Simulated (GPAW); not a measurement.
## A GW chain in GPAW: MgSe (honeycomb monolayer)

How does a plane-wave GW calculation on MgSe (honeycomb monolayer) run from the first input to the gap?

Main program and level: GPAW 26.7.0; PBE and many-body steps on it, plane waves.

## 1. Starting point

The cell holds 2 atoms: 1 Mg and 1 Se. Cell: a = 4.072 Å, b = 4.072 Å, c = 11.400 Å, α = 90.0°, β = 90.0°, γ = 120.0°. Vacuum lies along c.

The start is a generated structure, not a measured one.

## 2. Relaxation

This step: GPAW 26.7.0; DFT, PBE, plane waves, PAW.

A relaxation at this level of theory: leftover forces would pass straight into the levels.

run.py

```python
import json
import numpy as np
from gpaw.mpi import world
from ase import Atoms
from ase.constraints import FixSymmetry
from ase.filters import FrechetCellFilter
from ase.optimize import BFGS
from gpaw import GPAW, PW, FermiDirac

atoms = Atoms(['Mg', 'Se'],
    cell=[[4.0716090135, 0.0000000000, 0.0000000000],
      [-2.0358045068, 3.5261168400, 0.0000000000],
      [0.0000000000, 0.0000000000, 11.4000000000]],
    scaled_positions=[[0.3333333333, 0.6666666667, 0.4824561404],
      [0.6666666667, 0.3333333333, 0.5175438596]],
    pbc=(True, True, False))
atoms.set_constraint(FixSymmetry(atoms))
atoms.calc = GPAW(mode=PW(550),
    xc='PBE',
    kpts={'size': (9, 9, 1), 'gamma': True},
    occupations=FermiDirac(0.02),
    convergence={'density': 1e-5},
    txt='relax.txt')
steps = []
opt = BFGS(FrechetCellFilter(atoms, mask=[1, 1, 0, 0, 0, 1]), logfile='bfgs.log')
opt.attach(lambda: steps.append([atoms.get_potential_energy(), atoms.cell[:], atoms.positions.copy(), atoms.get_forces()]))
converged = opt.run(fmax=0.03, steps=50)
res = {'converged': bool(converged), 'steps': steps, 'cell': atoms.cell[:], 'frac': atoms.get_scaled_positions()}

if world.rank == 0:
    with open('result.json', 'w') as f:
        json.dump(res, f, default=lambda x: x.tolist())
```

Launch:

```
$ mpirun -n 4 gpaw python run.py
```

Numbers of over 12 decimals in the logs are rounded to 6 here.

The log of the run:

```text
Step     Time          Energy          fmax
BFGS:    0        -6.789561        1.650201
BFGS:    1        -6.857416        1.197338
BFGS:    2        -6.940832        0.196385
[...]
BFGS:    8        -6.980476        0.139124
BFGS:    9        -6.982245        0.018029
```

It took 71 s on 4 MPI ranks of Arm Neoverse V1, shared host; peak memory 0.97 GiB.

The steps of the relaxation:

| step | energy less that of the first step (eV) | largest force (eV/Å) |
| --- | --- | --- |
| 1 | 0.0000 | 0.1194 |
| 2 | -0.0679 | 0.0169 |
| 3 | -0.1513 | 0.1964 |
| 4 | -0.1544 | 0.2159 |
| 5 | -0.1571 | 0.2199 |
| 6 | -0.1632 | 0.2047 |
| 7 | -0.1720 | 0.1579 |
| 8 | -0.1826 | 0.0879 |
| 9 | -0.1909 | 0.0293 |
| 10 | -0.1927 | 0.0067 |

The atoms that moved most (Å):

| atom | dx | dy | dz | length |
| --- | --- | --- | --- | --- |
| Mg1 | 0.000 | 0.000 | 0.192 | 0.192 |
| Se2 | 0.000 | 0.000 | -0.192 | 0.192 |

Final coordinates:

```cif
data_structure
_symmetry_space_group_name_H-M 'P 1'
_symmetry_Int_Tables_number 1
_cell_length_a 4.3130
_cell_length_b 4.3130
_cell_length_c 11.4000
_cell_angle_alpha 90.000
_cell_angle_beta 90.000
_cell_angle_gamma 120.000
_cell_volume 183.65
loop_
_atom_site_label
_atom_site_type_symbol
_atom_site_fract_x
_atom_site_fract_y
_atom_site_fract_z
_atom_site_occupancy
Mg1 Mg 0.33333 0.66667 0.49928 1
Se2 Se 0.66667 0.33333 0.50071 1
```

## 3. Ground state

The ground-state density comes first.

run.py

```python
import json
import numpy as np
from gpaw.mpi import world
from ase import Atoms
from gpaw import GPAW, PW, FermiDirac

atoms = Atoms(['Mg', 'Se'],
    cell=[[4.3129653072, 0.0000000000, 0.0000000000],
      [-2.1564826536, 3.7351375216, 0.0000000000],
      [0.0000000000, 0.0000000000, 11.4000000000]],
    scaled_positions=[[0.3333333333, 0.6666666667, 0.4992811453],
      [0.6666666667, 0.3333333333, 0.5007097975]],
    pbc=(True, True, False))
calc = GPAW(mode=PW(450),
    xc='PBE',
    kpts={'size': (9, 9, 1), 'gamma': True},
    occupations=FermiDirac(0.001),
    nbands=-7,
    convergence={'density': 1e-6, 'bands': -3},
    maxiter=100,
    txt='gs.txt')
atoms.calc = calc
res = {'energy': atoms.get_potential_energy()}
kpts = calc.get_ibz_k_points()
res['kpts'] = kpts
res['eigenvalues'] = [calc.get_eigenvalues(kpt=k) for k in range(len(kpts))]
res['n_electrons'] = calc.get_number_of_electrons()
calc.write('gs.gpw')

if world.rank == 0:
    with open('result.json', 'w') as f:
        json.dump(res, f, default=lambda x: x.tolist())
```

Launch:

```
$ mpirun -n 4 gpaw python run.py
```

The log of the run:

```text
__  _  _
 | _ |_)|_||  |
 |__||  | ||/\| - 26.7.0

Input parameters:
  mode=PW(ecut=450.000000),
  convergence={'density': 1e-06, 'bands': -3},
  kpts=MonkhorstPack(size=(9, 9, 1), gamma=True),
  maxiter=100,
  nbands=-7,
  occupations=Occupations(name='fermi-dirac', width=0.001, fixmagmom=False),
  xc=XC(name='PBE')
  [... matrices ...]
Diagonalizing LCAO Hamiltonian
Converting LCAO to pw mode

        Mg  Se

Atoms  # Å, Bohr magnetons
|   | symbol |         x |        y |        z |    initial magnetic moments |
| 0 |     Mg | -0.000000 | 2.490092 | 5.691805 | ( 0.0000,  0.0000,  0.0000) |
| 1 |     Se |  2.156483 | 1.245046 | 5.708092 | ( 0.0000,  0.0000,  0.0000) |

Unit cell  # Å
| periodic |         x |        y |         z |   lengths |     angles |
|      yes |  4.312965 | 0.000000 |  0.000000 |  4.312965 |  90.000000 |
|      yes | -2.156483 | 3.735138 |  0.000000 |  4.312965 |  90.000000 |
|       no |  0.000000 | 0.000000 | 11.400000 | 11.400000 | 120.000000 |

Number of symmetries: 6
Symmetry operations  # r_c * U_cc + t_c -> r_c
|   | kind |            matrix            |
| 0 |  σ   |  1, 1, 0,  0,-1, 0,  0, 0, 1 |
| 1 |  E   |  1, 0, 0,  0, 1, 0,  0, 0, 1 |
| 2 |  C3  |  0, 1, 0, -1,-1, 0,  0, 0, 1 |
| 3 |  σ   |  0,-1, 0, -1, 0, 0,  0, 0, 1 |
| 4 |  σ   | -1, 0, 0,  1, 1, 0,  0, 0, 1 |
| 5 |  C3  | -1,-1, 0,  1, 0, 0,  0, 0, 1 |

BZ-sampling:
  Number of BZ points: 81
  Number of IBZ points: 12

  Monkhorst-Pack size: [9, 9, 1]
  Monkhorst-Pack shift: [0, 0, 0]

K-points  # in reciprocal-cell coordinates
|     |                                coordinates |     weight |
|   0 | (  0.00000000,   0.00000000,   0.00000000) | 0.01234568 |
|   1 | (  0.11111111,   0.00000000,   0.00000000) | 0.07407407 |
|   2 | (  0.22222222,  -0.11111111,   0.00000000) | 0.07407407 |
|   3 | (  0.22222222,   0.00000000,   0.00000000) | 0.07407407 |
|   4 | (  0.33333333,  -0.11111111,   0.00000000) | 0.14814815 |
|   5 | (  0.33333333,   0.00000000,   0.00000000) | 0.07407407 |
|   6 | (  0.33333333,   0.33333333,   0.00000000) | 0.02469136 |
|   7 | (  0.44444444,  -0.22222222,   0.00000000) | 0.07407407 |
|   8 | (  0.44444444,  -0.11111111,   0.00000000) | 0.14814815 |
|   9 | (  0.44444444,   0.00000000,   0.00000000) | 0.07407407 |
| ... |                                            |            |
|  11 | (  0.44444444,   0.44444444,   0.00000000) | 0.07407407 |

Plane wave coefficients: 4005
Cutoff: 450.000000 eV

Spin-components: 1 (collinear spins)
Bands:           15
Projectors:      10
Spin-degeneracy: 2
Datatype:        complex128

  Storage: CPU
  Wave functions: 11_499_840 bytes (2_874_960 per core)
  Projectors: 16_099_776 bytes (4_024_944 per core)
  [... matrices ...]
Parallelization:
  kpt:    4
  domain: 1
  band:   1

Density:
  Valence electrons: 16.0
  Components: 1
  Grid points: [24 24 56]
  Charge: 0.0  # |e|

Potential:
  Grid points: [24 24 56]

species:
  Mg:
    name:    Magnesium
    Z:       12.0
    valence: 10
    core:    2
    charge:  0.0  # [|e|]
    compensation charges:
      type: gauss
      rc: 0.33  # [Å]
      lmax: 2
    cutoffs:
      filter: 1.86  # [Å]
      core: 0.54  # [Å]
    projectors
    | kind |    occ | energy [eV] | rcut [Å] |
    |   2s |  2.000 |     -79.840 |    1.090 |
    |   3s |  2.000 |      -4.705 |    1.090 |
    |   2p |  6.000 |     -46.613 |    1.085 |
    |   3p |  0.000 |      -1.330 |    1.085 |
    |    d |        |       0.000 |    1.037 |

    Using partial waves for Mg as LCAO basis

  Se:
    name:    Selenium
    Z:       34.0
    valence: 6
    core:    28
    charge:  0.0  # [|e|]
    compensation charges:
      type: gauss
      rc: 0.27  # [Å]
      lmax: 2
    cutoffs:
      filter: 1.77  # [Å]
      core: 2.67  # [Å]
    projectors
    | kind |    occ | energy [eV] | rcut [Å] |
    |   4s |  2.000 |     -17.277 |    0.847 |
    |   4p |  4.000 |      -6.512 |    1.005 |
    |    s |        |       9.935 |    0.847 |
    |    p |        |      20.699 |    1.005 |
    |    d |        |       0.000 |    0.847 |

    Using partial waves for Se as LCAO basis

Reference energy: -71553.177019  # eV

eigensolver:
  PPCG
  Converge bands: -3
  niter=2

density mixing:
  MSR1-Mixer
  Pratt-step length: 0.05
  Maximum mixing coefficient: 0.75
  Old densities: 10
  SVD Regularization: 0.005
  Good broyden scale: 1.0
  Trust region scale: 1.0
  Backstep threshold: 4.0
  History deletion threshold: 6.0
  Fourier metric: weight=20.0, sigma=0.015

occupation numbers:
  Fermi-Dirac:
    width: 0.0010  # eV

poisson solver:
  ecut: 3600.000000  # eV

xc functional:
  name: PBE with 2 nearest neighbor stencil

Initialization done in: 0.906 s

convergence criteria:
- Maximum integral of absolute [dens]ity change: 1e-06 electrons / valence electron
- Maximum [total energy] change in last 3 cyles: 0.0005 eV / valence electron
- Maximum integral of absolute [eigenst]ate change: 4e-08 eV^2 / valence electron
maximum number of iterations: 100

SCF iterations
|iter     |     time |      energy | eigst |  dens |
|iter:   1|  |   -7.409814 | +0.82 |       |
|iter:   2|  |   -7.314171 | +0.55 | -1.02 |
|iter:   3|  |   -6.947235 | -0.51 | -1.06 |
|iter:   4|  |   -6.956702 | -1.89 | -1.67 |
|iter:   5|  |   -6.959596 | -2.19 | -2.08 |
|iter:   6|  |   -6.959668c| -3.54 | -3.05 |
|iter:   7|  |   -6.959682c| -4.02 | -3.45 |
|iter:   8|  |   -6.959683c| -4.71 | -4.10 |
|iter:   9|  |   -6.959684c| -5.25 | -4.79 |
|iter:  10|  |   -6.959684c| -5.80 | -5.20 |
|iter:  11|  |   -6.959684c| -6.27 | -5.88 |
|iter:  12|  |   -6.959684c| -6.73 | -6.16c|
|iter:  13|  |   -6.959684c| -7.25 | -6.39c|
|iter:  14|  |   -6.959684c| -7.51c| -6.83c|

Converged in 14 steps
SCF loop duration: 5.378 s (0.384 s/step)
Energy contributions relative to reference atoms: (reference = -71553.177019)
  [... matrices ...]
Energy contributions:
  Kinetic:           8.069339
  Coulomb:          -7.188042
  Zero:             -0.076650
  External:          0.000000
  Xc:               -7.764330
  Entropy:          -0.000000
  Spinorbit:         0.000000
  ----------------------------
  Free energy:      -6.959684
  Extrapolated:     -6.959684

dipole moment: (-0.880158, 0.508178, -0.006820)  # |e|*Ang

Fermi level: -2.845
Eigenvalues  # (at kpt = [0.000, 0.000, 0.000])
| band index |      eig [eV] | occ [0-2] |
|          0 |       -78.360 |     2.000 |
|          1 |       -45.204 |     2.000 |
|          2 |       -45.102 |     2.000 |
|          3 |       -45.102 |     2.000 |
|          4 |       -14.576 |     2.000 |
|          5 |        -4.261 |     2.000 |
|          6 |        -3.940 |     2.000 |
|          7 |        -3.940 |     2.000 |
|          8 |        -0.713 |     0.000 |
|          9 |         1.743 |     0.000 |
|         10 |         2.186 |     0.000 |
|         11 |         3.433 |     0.000 |
|         12 |         3.433 |     0.000 |
|         13 |         3.846 |     0.000 |
|         14 |         4.919 |     0.000 |

Gap: 2.714 eV
Transition (v -> c):
  (s=0, k=6, n=7, [0.33, 0.33, 0.00]) -> (s=0, k=0, n=8, [0.00, 0.00, 0.00])
Direct/indirect transitions are different
Direct gap: 3.228 eV
Transition at: (s=0, k=0, n=7, [0.00, 0.00, 0.00])
vacuum-level: 2.241  # V
# Writing to gs.gpw (mode='')
  [... matrices ...]
```

It took 8.2 s on 4 MPI ranks; peak memory 0.75 GiB; 32 s of CPU time.

Numbers from this step:

```
total energy               : -6.960 eV
gap                        : 2.714 eV
k of the valence top       : 0.3333, 0.3333, 0
k of the conduction bottom : 0, 0, 0
least direct gap           : 3.228 eV
```

The gap is indirect, with the least direct gap 0.51 eV higher.

## 4. Bands along the symmetry lines

The cheap functional maps the bands first; the places of the edges decide which points the dearer methods must see.

run.py

```python
import json
import numpy as np
from gpaw.mpi import world
from gpaw import GPAW

path = [[0.000000, 0.000000, 0.000000],
    [0.062500, 0.000000, 0.000000],
    [0.125000, 0.000000, 0.000000],
    [0.187500, 0.000000, 0.000000],
    [0.250000, 0.000000, 0.000000],
    [0.312500, 0.000000, 0.000000],
    [0.375000, 0.000000, 0.000000],
    [0.437500, 0.000000, 0.000000],
    [0.500000, 0.000000, 0.000000],
    [0.479167, 0.041667, 0.000000],
    [0.458333, 0.083333, 0.000000],
    [0.437500, 0.125000, 0.000000],
    [0.416667, 0.166667, 0.000000],
    [0.395833, 0.208333, 0.000000],
    [0.375000, 0.250000, 0.000000],
    [0.354167, 0.291667, 0.000000],
    [0.333333, 0.333333, 0.000000],
    [0.291667, 0.291667, 0.000000],
    [0.250000, 0.250000, 0.000000],
    [0.208333, 0.208333, 0.000000],
    [0.166667, 0.166667, 0.000000],
    [0.125000, 0.125000, 0.000000],
    [0.083333, 0.083333, 0.000000],
    [0.041667, 0.041667, 0.000000],
    [0.000000, 0.000000, 0.000000]]
calc = GPAW('gs.gpw').fixed_density(kpts=path,
    symmetry='off',
    nbands=18,
    convergence={'bands': 14},
    txt='bands.txt')
res = {}
kpts = calc.get_ibz_k_points()
res['kpts'] = kpts
res['eigenvalues'] = [calc.get_eigenvalues(kpt=k) for k in range(len(kpts))]
res['n_electrons'] = calc.get_number_of_electrons()

if world.rank == 0:
    with open('result.json', 'w') as f:
        json.dump(res, f, default=lambda x: x.tolist())
```

Launch:

```
$ mpirun -n 4 gpaw python run.py
```

The log of the run:

```text
Diagonalizing LCAO Hamiltonian
Converting LCAO to pw mode
convergence criteria:
- Maximum integral of absolute [eigenst]ate change: 4e-08 eV^2 / valence electron
maximum number of iterations: 100

SCF iterations
|iter     |     time |      energy | eigst |  dens |
|iter:   1|  |             | +1.50 |       |
|iter:   2|  |             | +1.07 |       |
|iter:   3|  |             | +0.05 |       |
[...]
|iter:   9|  |             | -6.07 |       |
|iter:  10|  |             | -6.92 |       |
|iter:  11|  |             | -7.46c|       |
SCF steps: 11
  __  _  _
 | _ |_)|_||  |
 |__||  | ||/\| - 26.7.0

Input parameters:
  mode=PW(ecut=450.000000),
  convergence={'bands': 14},
  gpts=array([24, 24, 56]),
  kpts=KPoints(kpts=array([[0.      , 0.      , 0.      ],
         [0.0625  , 0.      , 0.      ],
         [0.125   , 0.      , 0.      ],
         [0.1875  , 0.      , 0.      ],
[...]
[0.479167, 0.041667, 0.      ],
         [0.458333, 0.083333, 0.      ],
[...]
[0.416667, 0.166667, 0.      ],
[...]
[0.25    , 0.25    , 0.      ],
[...]
[0.125   , 0.125   , 0.      ],
         [0.083333, 0.083333, 0.      ],
         [0.041667, 0.041667, 0.      ],
         [0.      , 0.      , 0.      ]])),
  maxiter=100,
  nbands=18,
  occupations=Occupations(name='fermi-dirac', width=0.001, fixmagmom=False),
  parallel={},
  symmetry=Symmetry(point_group=False, time_reversal=False),
  xc=XC(name='PBE')
  [... matrices ...]
timing:  # [seconds]
  Total: 0.027  # ━━━━━━━━━━━━━━━━━━━━━━━━━━━━━━━━━━━━━━━━━━━━━━━━━━━━━━━━━━━
```

The job ended after 11 s (4 MPI ranks; peak memory 0.79 GiB).

Numbers from this step:

```
gap                        : 2.714 eV
k of the valence top       : 0.3333, 0.3333, 0
k of the conduction bottom : 0, 0, 0
least direct gap           : 3.228 eV
```

The gap is 2.714 eV, as in the run before at this level.

Electronic bands along the path, in eV, zero at the top of the highest filled band; v1 is the highest filled band, c1 the lowest empty one:

| point | v4 | v3 | v2 | v1 | c1 | c2 | c3 | c4 |
| --- | --- | --- | --- | --- | --- | --- | --- | --- |
| Γ | -11.15 | -0.83 | -0.51 | -0.51 | 2.71 | 5.17 | 5.61 | 6.86 |
| halfway | -10.98 | -1.92 | -0.78 | -0.51 | 4.03 | 5.42 | 5.67 | 6.65 |
| M | -10.79 | -2.85 | -1.01 | -0.10 | 4.17 | 4.68 | 7.00 | 7.35 |
| halfway | -10.77 | -2.73 | -1.47 | -0.06 | 4.81 | 5.08 | 7.04 | 7.16 |
| K | -10.75 | -2.52 | -1.97 | 0.00 | 4.96 | 6.31 | 6.48 | 7.08 |
| halfway | -10.94 | -2.08 | -1.01 | -0.42 | 4.51 | 5.34 | 5.99 | 6.30 |
| Γ | -11.15 | -0.83 | -0.51 | -0.51 | 2.71 | 5.17 | 5.61 | 6.86 |

The electronic bands as a text plot (rows in eV, shown from -8.0 to 6.9 only):

```
    6.6 |++++++++++++     ++          +++++++++++++++++   +++++++
    5.9 |         ++++++++            +++  +++   +++++++++
    5.3 |++++++++++++++            +++        +++++++++++++++++++
    4.7 |              ++++++++++++++++++++++++++   +++
    4.1 |         ++++++++++++++                       +++
    3.5 |    +++++                                        +++
    2.8 |++++                                                ++++
    2.2 |
    1.6 |
    1.0 |
    0.4 |
   -0.3 |****     *************************************      ****
   -0.9 |************************                   *************
   -1.5 |      ***               *****        ******   ***
   -2.1 |         *****               ********   ******
   -2.7 |              **************************
   -3.4 |
   -4.0 |
   -4.6 |
   -5.2 |
   -5.8 |
   -6.5 |
   -7.1 |
   -7.7 |
         Γ                   M           K                      Γ
```

## 5. Empty states on the mesh, 6×6×1 mesh, 308 bands

The sums over transitions need many empty states on a uniform mesh; this step solves for them.

run.py

```python
import json
import numpy as np
from gpaw.mpi import world
from gpaw import GPAW

calc = GPAW('gs.gpw').fixed_density(kpts={'size': (6, 6, 1), 'gamma': True},
    parallel={'domain': 1, 'band': 1},
    txt='nscf.txt')
calc.diagonalize_full_hamiltonian(nbands=308)
calc.write('full.gpw', mode='all')
res = {}
kpts = calc.get_ibz_k_points()
res['kpts'] = kpts
res['eigenvalues'] = [calc.get_eigenvalues(kpt=k) for k in range(len(kpts))]
res['n_electrons'] = calc.get_number_of_electrons()

if world.rank == 0:
    with open('result.json', 'w') as f:
        json.dump(res, f, default=lambda x: x.tolist())
```

Launch:

```
$ mpirun -n 4 gpaw python run.py
```

The log of the run:

```text
Diagonalizing LCAO Hamiltonian
Converting LCAO to pw mode
convergence criteria:
- Maximum integral of absolute [eigenst]ate change: 4e-08 eV^2 / valence electron
maximum number of iterations: 100

SCF iterations
|iter     |     time |      energy | eigst |  dens |
|iter:   1|  |             | +0.99 |       |
|iter:   2|  |             | +0.73 |       |
|iter:   3|  |             | -0.25 |       |
[...]
|iter:  10|  |             | -6.46 |       |
|iter:  11|  |             | -6.93 |       |
|iter:  12|  |             | -7.40c|       |
SCF steps: 12
  __  _  _
 | _ |_)|_||  |
 |__||  | ||/\| - 26.7.0

Input parameters:
  mode=PW(ecut=450.000000),
  convergence={'density': 1e-06, 'bands': -3},
  gpts=array([24, 24, 56]),
  kpts=MonkhorstPack(size=(6, 6, 1), gamma=True),
  maxiter=100,
  nbands=15,
  occupations=Occupations(name='fermi-dirac', width=0.001, fixmagmom=False),
  parallel={'domain': 1, 'band': 1},
  xc=XC(name='PBE')
Matrix size: 3993x3993
# Writing to full.gpw (mode='all')
  [... matrices ...]

timing:  # [seconds]
  Total: 109.580  # ━━━━━━━━━━━━━━━━━━━━━━━━━━━━━━━━━━━━━━━━━━━━━━━━━━━━━━━━━
```

Wall time 1.9 min (4 MPI ranks); peak memory 5.3 GiB.

Numbers from this step:

```yaml
gap: 2.714 eV
k_of_the_valence_top: 0.3333, 0.3333, 0
k_of_the_conduction_bottom: 0, 0, 0
least_direct_gap: 3.228 eV
k_points_computed: 7
lowest_point_of_the_top_converged_band_above_the_valence_top: 80.2552 eV
```

On this mesh the gap is 2.714 eV.

[end of part 1 of 2]

[Paths, hosts, dates, memory and timing lines, banners, echoed tables and standing remarks are left out of the program output.]

[Logs are printed without paths, hosts, clocks, repeated set-up lines and the standing remarks that a program may print on its own settings, such as how far it seeks lower states.]

[Runs of the session that timed out or met a known fault of the program may be left out.]

[Hosts, paths, dates, database ids (printed as entryN), source tags and the programs' standing remarks are cut or masked in the printed files.]
